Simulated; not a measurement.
Entries from a set of simulations; values are calculated unless marked as measured.

### Stack of 2H-WS2 under 2H-WSe2, upper layer turned by 180° in a perpendicular field

The cell holds 6 atoms: 2 S, 2 W and 2 Se. Cell: a = 3.217 Å, b = 3.217 Å, c = 27.513 Å, α = 90.0°, β = 90.0°, γ = 120.0°. Regions: layer 1: 2H-WS2, 3 atoms (2 S and 1 W); layer 2: 2H-WSe2, 3 atoms (2 Se and 1 W). Vacuum lies along c.

```
method                                     : plane-wave DFT, PBE-D3(BJ), built-in PAW (and 1 further level or step)
program                                    : unnamed code
settings of one run                        : cutoff 420 eV, 18×18×1 k-mesh, smearing width 0.02585 eV, 2 layers, stack of 2H-WS2 under 2H-WSe2, upper layer turned by 180°, PAW set soft 2
cost                                       : 12 runs, 8.8 min in all on 4 threads of Intel Xeon at 2.50GHz (Skylake/Cascade Lake), shared host (the runs of this entry)
notes                                      : The program’s warnings: xc potential rough in thin density. Semilocal functionals give gaps that are too small, and excitons are not included. Spin-orbit coupling is left out, which matters for the bands of elements this heavy.
gap without field                          : 0.978 eV
ionisation energy, upper face              : 4.99 eV
electron affinity, upper face              : 4.01 eV
step between the vacuum levels             : -0.0953 eV
equivalent conductor thickness, atoms held : 10.8 Å
```

The induced dipole equals that of a perfect conductor 10.77 Å thick, while the outer atoms lie 9.51 Å apart; an out-of-plane ε follows only once a thickness t is chosen, by 1 − 1/ε = 10.77 Å / t. The two faces differ: the vacuum level above lies 0.10 eV lower than the one below.

[Logs are printed without paths, hosts, clocks, repeated set-up lines and the standing remarks that a program may print on its own settings, such as how far it seeks lower states.]

[Hosts, paths, dates, database ids (printed as entryN), source tags and the programs' standing remarks are cut or masked in the printed files.]

[Maps of the electrostatic potential energy from the program leave out the sawtooth potential of an applied field or a dipole correction, so their vacuum need not be flat; planar profiles and work functions include it.]
